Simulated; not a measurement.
# Thickness series of a CoSi2/CaF2/CoSi2 junction, part 2 of 6

How fast does the current through CoSi2/CaF2/CoSi2 fall with each added layer? Both electrodes are CoSi2 fluorite(111) turned by 180 degrees (type B); the barrier is CaF2 fluorite(111) (whole trilayers). In the first transport cell, after relaxation, the nearest pair of electrode and barrier is Si–F at 2.73 Å, along the normal, too long for a bond, at the lower face and Si–F at 2.73 Å, along the normal, too long for a bond, at the upper one. A gap without bonds adds to the barrier. All share a net of side 3.79 Å, which strains the lower electrode by +0.0 % and the barrier by -2.7 %, against typed lattice constants near PBE's. The first steps treat the bulk electrodes alone.

PBE DFT, plane waves, PAW files (the session's first sound run).

So far. Step 2 (Layer spacing of the electrode): Little changed from the start: no atom moved by 0.005 Å and no cell edge by 0.1 %.

### 3. Relaxation

System of this step: CoSi2/CaF2/CoSi2. The cell holds 17 atoms: 6 Si, 2 Co, 6 F and 3 Ca. Cell: a = 3.790 Å, b = 3.790 Å, c = 33.754 Å, α = 90.0°, β = 90.0°, γ = 120.0°. Vacuum lies along c.

The starting distances are typed guesses, too rough for a quantity that is exponential in distance. A short slab in vacuum serves: only the barrier and the layers next to it are taken over, and later cells can add or drop layers in the barrier's middle. The dipole correction removes the field that unlike faces would set up across the vacuum.

input.yaml

```yaml
crystal:
  lattice:
    - [3.79, 0.0, 0.0]
    - [-1.895, 3.2822362803, 0.0]
    - [0.0, 0.0, 33.7539868031]
  atoms:
    - { symbol: Si, position: [0.66666667, 0.33333333, 0.2370090398] }
    - { symbol: Si, position: [0.0, 0.0, 0.2828502946] }
    - { symbol: Co, position: [0.66666667, 0.33333333, 0.3057709221] }
    - { symbol: Si, position: [0.33333333, 0.66666667, 0.3286915495] }
    - { symbol: F, position: [0.33333333, 0.66666667, 0.3799447543] }
    - { symbol: Ca, position: [0.66666667, 0.33333333, 0.4039558035] }
    - { symbol: F, position: [0.0, 0.0, 0.4279668526] }
    - { symbol: F, position: [0.66666667, 0.33333333, 0.4759889509] }
    - { symbol: Ca, position: [0.0, 0.0, 0.5] }
    - { symbol: F, position: [0.33333333, 0.66666667, 0.5240110491] }
    - { symbol: F, position: [0.0, 0.0, 0.5720331474] }
    - { symbol: Ca, position: [0.33333333, 0.66666667, 0.5960441965] }
    - { symbol: F, position: [0.66666667, 0.33333333, 0.6200552457] }
    - { symbol: Si, position: [0.66666667, 0.33333333, 0.6713084505] }
    - { symbol: Co, position: [0.33333333, 0.66666667, 0.6942290779] }
    - { symbol: Si, position: [0.0, 0.0, 0.7171497054] }
    - { symbol: Si, position: [0.33333333, 0.66666667, 0.7629909602] }
kpoints:
  mp_grid: { grid: [8, 8, 1] }
scf:
  occupations: { method: fermi_dirac, width: 0.1 }
  max_iter: 150
hamiltonian:
  xc: pbe
efield:
  axis: 3
  dipole_correction: true
relax:
  f_tol: 0.04
  max_steps: 60
output:
  forces: true
```

Launch:

```bash
$ dft run input.yaml --threads 8 --pin off --max-ram 24576MiB --backend cpu --events-out ev --progress --plain --runs-dir out
```

Numbers of over 12 decimals in the logs are rounded to 6 here.

What it wrote:

```text
[...]
Crystal: 17 atoms, lattice volume = 419.889 Å³
Basis set: ecut = 420 eV, 8225 PW (Γ), exchange–correlation on 54×54×480 points (8 copies of the dense FFT grid, shifted against one another)
Bands: 82, of which v1, the nominal top of the filled ones, is band 65 counted from 1 (64 counted from 0)
Symmetry: 6 space group operations
k-points: 10 of 64 (time reversal used)
[...]
SCF iter   1: F=—  HF=-24383.226682 eV  |F-HF|=—  |Δ(HF+E_count)|=         —  Δρ=4.42e-3  dr2=1.36e-1  ethr=1.77e-3  p=-0.000 e·Å  D=-5.41e-14 V/Å  ΔV_dip=0.00 eV  dr2_dipole=1.15e-6  V_vac-E_F(+/−)=5.18/5.18 eV  ⟨swp⟩=15.2  Hψ=5590  notcnv=0  defer=8
efield: sawtooth ramp at fractional position 0.9500 (placed from the atoms, in the widest stretch of the axis that holds none; the zero of the levels goes with the place), width 0.1000; the density the first Hamiltonian is built on has a dipole p = -0.000 e·Å; the dipole correction subtracts the counter field D = -5.41e-14 V/Å, which shifts the + side's vacuum level by +0.00 eV against the − side's; the planar-averaged density in the ramp window peaks in size at 4.8e-5 e/Å³
[...]
SCF iter   2: F=—  HF=-24383.248585 eV  |F-HF|=—  |Δ(HF+E_count)|=   2.19e-2  Δρ=4.92e-3  dr2=1.73e-1  ethr=1.05e-4  p=-0.000 e·Å  D=-6.52e-5 V/Å  ΔV_dip=0.00 eV  dr2_dipole=1.34e-6  V_vac-E_F(+/−)=5.52/5.52 eV  ⟨swp⟩=5.2  Hψ=2234  notcnv=0  defer=22
[...]
SCF iter   6: F=-24383.195140 eV  HF=-24383.195151 eV  |F-HF|=1.19e-5  |Δ(HF+E_count)|=   5.82e-6  Δρ=7.56e-5  dr2=2.21e-5  ethr=3.08e-8  p=-0.000 e·Å  D=-4.43e-8 V/Å  ΔV_dip=0.00 eV  dr2_dipole=2.44e-9  V_vac-E_F(+/−)=5.45/5.45 eV  ⟨swp⟩=3.2  Hψ=3387  notcnv=0
SCF 1 converged in 6 iterations: F = -24383.195140 eV  dr2 = 2.21e-5
[...]
relax step   1: F+E_penalty+E_count = -24383.19513956 eV  Δ(F+E_penalty+E_count) = +0.000e0 eV  max|allowed force component| = 2.935e0 eV/Å  Δτ_max = 0.0000 Å  (6 SCF iters, dr2 threshold 4.00e-5 eV, accepted)
[...]
SCF iter   1: F=—  HF=-24383.508979 eV  |F-HF|=—  |Δ(HF+E_count)|=         —  Δρ=2.87e-3  dr2=3.56e-1  ethr=2.27e-4  p=-0.000 e·Å  D=-4.43e-8 V/Å  ΔV_dip=0.00 eV  dr2_dipole=1.99e-9  V_vac-E_F(+/−)=5.53/5.53 eV  ⟨swp⟩=1.5  Hψ=2917  notcnv=0  defer=19
efield: sawtooth ramp at fractional position 0.9500 (handed on by an earlier solve), width 0.1000; the density the first Hamiltonian is built on has a dipole p = -0.000 e·Å; the dipole correction subtracts the counter field D = -4.43e-8 V/Å, which shifts the + side's vacuum level by +0.00 eV against the − side's; the planar-averaged density in the ramp window peaks in size at 1.2e-6 e/Å³
eigensolver tolerance schedule calibrated: the retry pair's looser diagonalisation under-reported the residual by θ = 0.17 (0.15/decade); ethr = c·dr2/N_el runs at the constant in force after the calibration composes with the one it found (an armed cap, an earlier calibration), c = 4.4e-2
[...]
SCF iter   2: F=—  HF=-24383.490856 eV  |F-HF|=—  |Δ(HF+E_count)|=   1.81e-2  Δρ=5.02e-3  dr2=2.14e-1  ethr=1.19e-4  p=-0.000 e·Å  D=-2.53e-7 V/Å  ΔV_dip=0.00 eV  dr2_dipole=3.98e-10  V_vac-E_F(+/−)=5.48/5.48 eV  ⟨swp⟩=5.2  Hψ=2519  notcnv=0  defer=14
[...]
SCF iter   6: F=-24383.459182 eV  HF=-24383.459181 eV  |F-HF|=7.54e-7  |Δ(HF+E_count)|=   1.36e-6  Δρ=6.85e-5  dr2=1.67e-5  ethr=3.35e-8  p=-0.000 e·Å  D=-2.01e-7 V/Å  ΔV_dip=0.00 eV  dr2_dipole=4.95e-12  V_vac-E_F(+/−)=5.47/5.47 eV  ⟨swp⟩=3.1  Hψ=3169  notcnv=0
SCF 2 converged in 6 iterations: F = -24383.459182 eV  dr2 = 1.67e-5
[...]
relax step   2: F+E_penalty+E_count = -24383.45918172 eV  Δ(F+E_penalty+E_count) = -2.640e-1 eV  max|allowed force component| = 1.947e0 eV/Å  Δτ_max = 0.0606 Å  (6 SCF iters, dr2 threshold 1.00e-4 eV, accepted)
[...]
SCF iter   7: F=-24383.892023 eV  HF=-24383.892018 eV  |F-HF|=4.62e-6  |Δ(HF+E_count)|=   3.28e-6  Δρ=4.30e-5  dr2=5.97e-6  ethr=7.69e-8  p=0.000 e·Å  D=6.66e-8 V/Å  ΔV_dip=-0.00 eV  dr2_dipole=3.17e-12  V_vac-E_F(+/−)=5.43/5.43 eV  ⟨swp⟩=3.1  Hψ=3191  notcnv=0
SCF 3 converged in 7 iterations: F = -24383.892023 eV  dr2 = 5.97e-6
relax step   3: F+E_penalty+E_count = -24383.89202292 eV  Δ(F+E_penalty+E_count) = -4.328e-1 eV  max|allowed force component| = 7.384e-1 eV/Å  Δτ_max = 0.1690 Å  (7 SCF iters, dr2 threshold 1.00e-4 eV, accepted)
[...]
relax step   4: F+E_penalty+E_count = -24384.07055034 eV  Δ(F+E_penalty+E_count) = -1.785e-1 eV  max|allowed force component| = 3.302e-1 eV/Å  Δτ_max = 0.1972 Å  (7 SCF iters, dr2 threshold 7.85e-5 eV, accepted)
[...]
relax step   5: F+E_penalty+E_count = -24384.07632920 eV  Δ(F+E_penalty+E_count) = -5.779e-3 eV  max|allowed force component| = 9.241e-1 eV/Å  Δτ_max = 0.2000 Å  (8 SCF iters, dr2 threshold 1.57e-5 eV, accepted)
[...]
relax step   6: F+E_penalty+E_count = -24384.15947050 eV  Δ(F+E_penalty+E_count) = -8.314e-2 eV  max|allowed force component| = 2.641e-1 eV/Å  Δτ_max = 0.0689 Å  (6 SCF iters, dr2 threshold 1.00e-4 eV, accepted)
[...]
relax step   7: F+E_penalty+E_count = -24384.19743680 eV  Δ(F+E_penalty+E_count) = -3.797e-2 eV  max|allowed force component| = 6.727e-2 eV/Å  Δτ_max = 0.1946 Å  (9 SCF iters, dr2 threshold 5.69e-6 eV, accepted)
[...]
relax step   8: F+E_penalty+E_count = -24384.21084380 eV  Δ(F+E_penalty+E_count) = -1.341e-2 eV  max|allowed force component| = 7.052e-2 eV/Å  Δτ_max = 0.1955 Å  (11 SCF iters, accepted)
[...]
relax step   9: F+E_penalty+E_count = -24384.21581020 eV  Δ(F+E_penalty+E_count) = -4.966e-3 eV  max|allowed force component| = 4.156e-2 eV/Å  Δτ_max = 0.0943 Å  (10 SCF iters, accepted)
SCF iter   1: F=—  HF=-24384.222668 eV  |F-HF|=—  |Δ(HF+E_count)|=         —  Δρ=2.56e-3  dr2=4.43e-2  ethr=4.44e-4  p=0.000 e·Å  D=3.33e-8 V/Å  ΔV_dip=-0.00 eV  dr2_dipole=8.35e-10  V_vac-E_F(+/−)=5.21/5.21 eV  ⟨swp⟩=3.2  Hψ=1637  notcnv=0  defer=58
[...]
SCF iter   8: F=-24384.217206 eV  HF=-24384.217206 eV  |F-HF|=2.93e-7  |Δ(HF+E_count)|=   2.22e-7  Δρ=3.45e-6  dr2=2.70e-8  ethr=7.69e-11  p=0.000 e·Å  D=1.06e-7 V/Å  ΔV_dip=-0.00 eV  dr2_dipole=1.23e-14  V_vac-E_F(+/−)=5.22/5.22 eV  ⟨swp⟩=5.0  Hψ=3042  notcnv=0
SCF 10 converged in 8 iterations: F = -24384.217206 eV  dr2 = 2.70e-8
relax step  10: F+E_penalty+E_count = -24384.21720595 eV  Δ(F+E_penalty+E_count) = -1.396e-3 eV  max|allowed force component| = 1.671e-2 eV/Å  Δτ_max = 0.0394 Å  (8 SCF iters, accepted)
SCF converged after 8 iterations
Free energy (F): -24384.217206 eV
[...]
Internal energy: -24384.096788 eV  (E = F + TS)
E sigma→0 (E₀):  -24384.156997 eV
Entropy (-TS):   -0.120418 eV (-7.083 meV/atom)
Fermi energy:    2.972471 eV
Dipole field:    D = 0.000000 V/Å  (p = 0.000000 e·Å, saw-weighted, corrected)
Work function:   Φ+ = 5.2156 eV   Φ− = 5.2156 eV
Levels:          The Fermi level and band energies are counted from a zero that moves with the ramp; work functions are not
[...]
--- Forces (eV/Å), atoms counted from 1 ---
  atom   1  Si     0.00000000    -0.00000000    -0.00113960
  atom   2  Si    -0.00000000     0.00000000     0.00712474
  atom   3  Co     0.00000000     0.00000000     0.00372843
  atom   4  Si     0.00000000     0.00000000    -0.01022667
  atom   5  F     -0.00000000    -0.00000000     0.00875728
  atom   6  Ca     0.00000000     0.00000000    -0.01671111
  atom   7  F      0.00000000     0.00000000     0.00565809
  atom   8  F     -0.00000000    -0.00000000     0.00407530
  atom   9  Ca     0.00000000     0.00000000     0.00003864
  atom  10  F      0.00000000     0.00000000    -0.00410996
  atom  11  F      0.00000000    -0.00000000    -0.00567453
  atom  12  Ca    -0.00000000    -0.00000000     0.01669368
  atom  13  F     -0.00000000     0.00000000    -0.00872219
  atom  14  Si     0.00000000    -0.00000000     0.01022980
  atom  15  Co     0.00000000    -0.00000000    -0.00373421
  atom  16  Si    -0.00000000    -0.00000000    -0.00712351
  atom  17  Si     0.00000000     0.00000000     0.00113522
  max |Σ_I F_I| component: 6.00e-7 eV/Å
--- Relaxed structure (10 steps of the walk, 10 accepted, 0 SCFs on fresh bases) ---
  F+E_penalty+E_count = -24384.21720595 eV   max|allowed force component| = 1.671e-2 eV/Å
  atoms:
    - { symbol: Si, position: [0.666667, 0.333333, 0.210510] }
    - { symbol: Si, position: [-5.9757670882645306e-18, -1.1951534176529063e-17, 0.251447] }
    - { symbol: Co, position: [0.666667, 0.333333, 0.277804] }
    - { symbol: Si, position: [0.333333, 0.666667, 0.297851] }
    - { symbol: F, position: [0.333333, 0.666667, 0.378591] }
    - { symbol: Ca, position: [0.666667, 0.333333, 0.403159] }
    - { symbol: F, position: [0, 0, 0.428073] }
    - { symbol: F, position: [0.666667, 0.333333, 0.475078] }
    - { symbol: Ca, position: [0, 0, 0.500000] }
    - { symbol: F, position: [0.333333, 0.666667, 0.524922] }
    - { symbol: F, position: [0, 0, 0.571926] }
    - { symbol: Ca, position: [0.333333, 0.666667, 0.596841] }
    - { symbol: F, position: [0.666667, 0.333333, 0.621408] }
    - { symbol: Si, position: [0.666667, 0.333333, 0.702149] }
    - { symbol: Co, position: [0.333333, 0.666667, 0.722196] }
    - { symbol: Si, position: [5.9758208196781005e-18, 1.1951641639356196e-17, 0.748554] }
    - { symbol: Si, position: [0.333333, 0.666667, 0.789491] }
```

Run time: 40 s. Hardware: 8 threads of Arm Neoverse V2, shared host; peak memory 1.6 GiB; 5.1 min of CPU time.

The steps of the relaxation:

| step | energy less that of the first step (eV) | largest force component (eV/Å) |
| --- | --- | --- |
| 1 | 0.0000 | 2.9352 |
| 2 | -0.2640 | 1.9466 |
| 3 | -0.6969 | 0.7384 |
| 4 | -0.8754 | 0.3302 |
| 5 | -0.8812 | 0.9241 |
| 6 | -0.9643 | 0.2641 |
| 7 | -1.0023 | 0.0673 |
| 8 | -1.0157 | 0.0705 |
| 9 | -1.0207 | 0.0416 |
| 10 | -1.0221 | 0.0167 |

The run keeps the 6 symmetry operations that it works with, so distortions that break them were not tested.

The atoms that moved most (Å):

| atom | dx | dy | dz | length |
| --- | --- | --- | --- | --- |
| Si16 | 0.000 | 0.000 | 1.060 | 1.060 |
| Si2 | 0.000 | 0.000 | -1.060 | 1.060 |
| Si14 | 0.000 | 0.000 | 1.041 | 1.041 |
| Si4 | 0.000 | 0.000 | -1.041 | 1.041 |
| Co15 | 0.000 | 0.000 | 0.944 | 0.944 |
| Co3 | 0.000 | 0.000 | -0.944 | 0.944 |
| Si17 | 0.000 | 0.000 | 0.894 | 0.894 |
| Si1 | 0.000 | 0.000 | -0.894 | 0.894 |

The relaxed structure:

```cif
data_structure
_symmetry_space_group_name_H-M 'P 1'
_symmetry_Int_Tables_number 1
_cell_length_a 3.7900
_cell_length_b 3.7900
_cell_length_c 33.7540
_cell_angle_alpha 90.000
_cell_angle_beta 90.000
_cell_angle_gamma 120.000
_cell_volume 419.89
loop_
_atom_site_label
_atom_site_type_symbol
_atom_site_fract_x
_atom_site_fract_y
_atom_site_fract_z
_atom_site_occupancy
Si1 Si 0.66667 0.33333 0.21051 1
Si2 Si 0.00000 0.00000 0.25145 1
Co3 Co 0.66667 0.33333 0.27780 1
Si4 Si 0.33333 0.66667 0.29785 1
F5 F 0.33333 0.66667 0.37859 1
Ca6 Ca 0.66667 0.33333 0.40316 1
F7 F 0.00000 0.00000 0.42807 1
F8 F 0.66667 0.33333 0.47508 1
Ca9 Ca 0.00000 0.00000 0.50000 1
F10 F 0.33333 0.66667 0.52492 1
F11 F 0.00000 0.00000 0.57193 1
Ca12 Ca 0.33333 0.66667 0.59684 1
F13 F 0.66667 0.33333 0.62141 1
Si14 Si 0.66667 0.33333 0.70215 1
Co15 Co 0.33333 0.66667 0.72220 1
Si16 Si 0.00000 0.00000 0.74855 1
Si17 Si 0.33333 0.66667 0.78949 1
```

This step gave:

```
free energy               : -24384.2172 eV
Fermi energy              : 2.972 eV
work function, upper face : 5.216 eV
work function, lower face : 5.216 eV
dipole moment             : 4.86e-7 e·Å
dipole field              : 2.10e-7 V/Å
```

The largest force component on a free atom ends at 0.017 eV/Å. The work functions of the outer faces are 5.22 and 5.22 eV.

(Part 2 of 6 ends here.)

[Logs are printed without paths, hosts, clocks, repeated set-up lines and the standing remarks that a program may print on its own settings, such as how far it seeks lower states.]

[Hosts, paths, dates, database ids (printed as entryN), source tags and the programs' standing remarks are cut or masked in the printed files.]
